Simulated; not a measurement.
# CdO monolayer: modes against uniaxial strain along the armchair direction, normal to a, with the width clamped, part 3 of 3

Aim: how do the optical modes of CdO monolayer shift and split under this strain?

DFT LDA, scalar-relativistic, plane waves, PAW; PAW set soft_1.

So far, highest optical mode at the zone centre (no LO-TO term) (cm⁻¹): step 4 (zone-centre response at rest) 454; step 6 (strain 5 %) 409.

## 8. Zone-centre modes of the member: uniaxial strain of -3 % along the armchair direction, normal to a, with the width clamped

The zone-centre modes follow for uniaxial strain of -3 % along the armchair direction, normal to a, with the width clamped.

Input file input.yaml:

```yaml
crystal:
  lattice:
    - [3.5730685027, 0.0, 0.0]
    - [-1.7865342514, 3.0015370501, 0.0]
    - [0.0, 0.0, 23.8]
  atoms:
    - { symbol: Cd, position: [0.3297270462, 0.6594540923, 0.4201680672] }
    - { symbol: O, position: [0.6702729538, 0.3405459077, 0.4201680672] }
  periodic: [true, true, false]
kpoints:
  mp_grid: { grid: [9, 9, 1] }
hamiltonian:
  xc: lda
  pseudopotentials: { kind: paw, paw: { folder: soft_1 }, xc_functional: pbe }
scf:
  occupations: { method: fixed }
output:
  eigenvalues: true
phonons:
  method: dfpt
```

Run with:

```console
$ dft run input.yaml --threads 4 --pin off --max-ram 16384MiB --backend cpu --events-out ev --progress --plain --runs-dir out
```

Numbers of over 12 decimals in the logs are rounded to 6 here.

The program printed:

```text
[...]
Crystal: 2 atoms, lattice volume = 255.248 Å³
Basis set: ecut = 420 eV, 4941 PW (Γ), exchange–correlation on 48×48×320 points (8 copies of the dense FFT grid, shifted against one another)
Bands: 17, of which v1, the nominal top of the filled ones, is band 13 counted from 1 (12 counted from 0)
Symmetry: 4 space group operations
[...]
k-point 2: bands = [... 9 lower, -11.4666, -6.9798, -6.8039, -5.9605, -2.6537, -0.6768 (-0.6768°), 0.8228, 1.1791]
  k-point 24: bands = [... 9 lower, -11.3624, -8.3939, -7.3238, -6.2753, -0.7157, 0.0348, 2.3443, 2.5712]
  ° read free of the cell's end (the report's vacuum.weakly_bound_levels)
[...]
ASR residual: 5.325e-4 → 0.000e0 eV/Å²; symmetrization residual: 9.670e-6 eV/Å²
[...]
ASR residual per site (eV/Å²): 4.99e-5 5.32e-4
  Γ frequencies (cm⁻¹): 0.00 0.00 0.00 161.36 466.14 526.24
[...]
[key lines of the parts left out:]
SCF converged after 12 iterations
Free energy (F): -8671.830561 eV
Fermi energy:    -4.959738 eV
```

Wall time 20 s (4 threads of Arm Neoverse V1, shared host); peak memory 0.69 GiB; 74 s of CPU time.

Numbers from this step:

```
gap on the k-mesh                                       : 0.5671 eV
sum-rule residual before enforcement                    : 5.32e-4 eV/Å²
highest optical mode at the zone centre (no LO-TO term) : 526.2 cm⁻¹
lowest optical zone-centre mode                         : 161.4 cm⁻¹
```

Without the LO-TO term. Patterns of degenerate modes are one choice out of their space. Modes at Γ, with each element's share of the kinetic energy:

```
mode  frequency (cm⁻¹)  symmetry  Cd %  O %
   1               0.0  acoustic    88   12
   2               0.0  acoustic    88   12
   3               0.0  acoustic    88   12
   4             161.4        B1    12   88
   5             466.1        A1    12   88
   6             526.2        B2    12   88
```

Displacements in mode 4 (161.4 cm⁻¹), the largest set to 1:
```
Cd1  0.00  0.00 -0.14
O2   0.00  0.00  1.00
```

Displacements in mode 6 (526.2 cm⁻¹), the largest set to 1:
```
Cd1 -0.14  0.00  0.00
O2   1.00  0.00  0.00
```

The lowest optical mode is real, 161 cm⁻¹, and the highest lies at 526.2 cm⁻¹.

Between step 4 and this run (strain -3 %) the value for the highest optical mode at the zone centre (no LO-TO term) moves from 454 cm⁻¹ to 526 cm⁻¹ (+16 %).

## 9. All members side by side

The members are set side by side, also those not shown above.

Energies are extrapolated to zero smearing, and E0 is that at rest; the cell is clamped and the atoms are relaxed. State of the crystal along the series:

```
strain (%)  E - E0 (meV/atom)  gap on mesh (eV)
        -3              11.17            0.5672
        -2              4.974            0.6044
        -1              1.246            0.6474
         0                  0            0.6929
         1              1.275            0.6733
         2              4.964            0.6553
         3              11.12            0.6379
         4              19.63            0.6203
         5              30.47            0.6021
```

Optical modes are counted from below at rest and tracked from member to member by their patterns, and modes that stay within 0.3 cm⁻¹ of each other stand once; labels, where given, are those at rest, then, where named, those of the strained cell; the cell is clamped and the atoms are relaxed. Optical modes along the series:

```
strain (%)  optical mode 1 A2'' (cm⁻¹)  optical mode 2 E' single part (cm⁻¹)  optical mode 3 E' to A1 single part (cm⁻¹)
        -3                       161.4                                 526.2                                       466.1
        -2                       170.3                                 500.6                                       463.3
        -1                       178.3                                 476.5                                       459.3
         0                       185.5                                 453.9                                       453.9
         1                         192                                 432.6                                       447.3
         2                       197.8                                 412.7                                       439.3
         3                         203                                   394                                       430.2
         4                       207.6                                 376.4                                         420
         5                       211.6                                   360                                       408.8
```

Value and slope at zero strain of a cubic (a lower polynomial where under five rows exist) through the rows within 2 % of rest. Slopes at rest:

```
                               mode  frequency (cm⁻¹)  shift per percent of strain (cm⁻¹)
                optical mode 1 A2''             185.5                                6.83
      optical mode 2 E' single part             453.9                              -21.98
optical mode 3 E' to A1 single part             453.9                               -5.96
```

## 10. Results

| Quantity | Value |
| --- | --- |
| members | 9 |
| highest optical mode at the zone centre (no LO-TO term), at rest | 453.9 cm⁻¹ |
| optical mode 1 A2'', shift per percent | 6.83 cm⁻¹ |
| optical mode 2 E' single part, shift per percent | -21.98 cm⁻¹ |
| optical mode 3 E' to A1 single part, shift per percent | -5.96 cm⁻¹ |

**Reading.** The strain lowers the symmetry: the level at 453.9 cm⁻¹ splits, into 360.0 and 408.8 cm⁻¹ at +5 %. Within 2 % of rest optical mode 3 E' to A1 single part bends away from a straight line, so a single slope holds only near rest. The fastest shift in the table of slopes is -22.0 cm⁻¹ for each percent (optical mode 2 E' single part). The width is clamped, so the contraction across the strain that a free sheet shows is left out. These are harmonic frequencies at zero temperature: anharmonic shifts, linewidths and thermal expansion are left out. The starting cell was built on a prototype and not taken from a measurement. The PAW files were made for PBE; the program adapts parts of them to the functional of the run, but their partial waves stay those of PBE, an approximation that was not tested in this session. Only the zone centre was solved, so an instability at another wavevector cannot show here. In a sheet the LO-TO splitting vanishes at the zone centre, so no such term is missing here.

[Logs are printed without paths, hosts, clocks, repeated set-up lines and the standing remarks that a program may print on its own settings, such as how far it seeks lower states.]

[Hosts, paths, dates, database ids (printed as entryN), source tags and the programs' standing remarks are cut or masked in the printed files.]
